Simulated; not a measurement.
Entries from a set of simulations; values are calculated unless marked as measured. Some values are withheld and marked by numbers in brackets.

**Simulated STM of Rh(110)-(2x1)-Na, longbridge site**

The cell holds 11 atoms: 10 Rh and 1 Na. Cell: a = 3.800 Å, b = 5.374 Å, c = 24.875 Å, α = 90.0°, β = 90.0°, γ = 90.0°. Vacuum lies along c.

```
Rh Na
1.0
     3.80000    0.00000    0.00000
     0.00000    5.37401    0.00000
     0.00000    0.00000   24.87518
Rh Na
10 1
Cartesian
  0.0000 0.0000 8.5000
  0.0000 2.6870 8.5000
  1.9000 1.3435 9.8435
  1.9000 4.0305 9.8435
  0.0000 0.0000 11.0611
  0.0000 2.6870 11.0949
  1.9000 1.3559 12.5499
  1.9000 4.0181 12.5499
  0.0000 0.0000 13.6419
  0.0000 2.6870 13.7239
  1.9000 0.0000 15.6556
```

| Item | Value |
| --- | --- |
| method | plane-wave DFT, PBEsol, built-in PAW; Tersoff-Hamann images (and 3 further levels or steps) |
| program | unnamed code |
| settings of one run | cutoff 420 eV, 16×12×1 k-mesh, Fermi-Dirac occupations, smearing width 0.05 eV, surface Rh(110)-(2x1)-Na, longbridge site, biases (-0.05, -0.4, -1.2, 0.05, 0.4, 1.2) V, heights (3.5) Å |
| cost | 6 runs, 11 min in all on 4 threads of Arm Neoverse V2, shared host (the runs of this entry) |
| notes | The program’s warnings: xc potential rough in thin density. Windows of 0.1 eV or less hold few states of the mesh, so their images are sensitive to sampling. The in-plane cell was held at the value typed in, not relaxed. Spin-orbit coupling is left out, which matters for the bands of elements this heavy. |
| work function | 2.28 eV |
| filled states, sample bias -0.05 V, setpoint the mean density at 3.5 Å | corrugation 0.39 Å, highest over Na |
| filled states, sample bias -0.4 V, setpoint the mean density at 3.5 Å | corrugation 0.36 Å, highest over Rh |
| filled states, sample bias -1.2 V, setpoint the mean density at 3.5 Å | corrugation 0.35 Å, highest over Rh |
| empty states, sample bias +0.05 V, setpoint the mean density at 3.5 Å | corrugation 0.36 Å, highest over Na |
| empty states, sample bias +0.4 V, setpoint the mean density at 3.5 Å | corrugation 0.48 Å, highest over Rh |
| empty states, sample bias +1.2 V, setpoint the mean density at 3.5 Å | [1] |

**Question.** What are the withheld values?

[1] empty states, sample bias +1.2 V, setpoint the mean density at 3.5 Å (Rh(110)-(2x1)-Na, longbridge site): corrugation 0.52 Å, highest over Na. The bright spots lie over Na or, by bias and height, over Rh in the filled states and over Na or, by bias and height, over Rh in the empty states, with corrugations from 0.35 to 0.52 Å.

[Logs are printed without paths, hosts, clocks, repeated set-up lines and the standing remarks that a program may print on its own settings, such as how far it seeks lower states.]

[Hosts, paths, dates, database ids (printed as entryN), source tags and the programs' standing remarks are cut or masked in the printed files.]
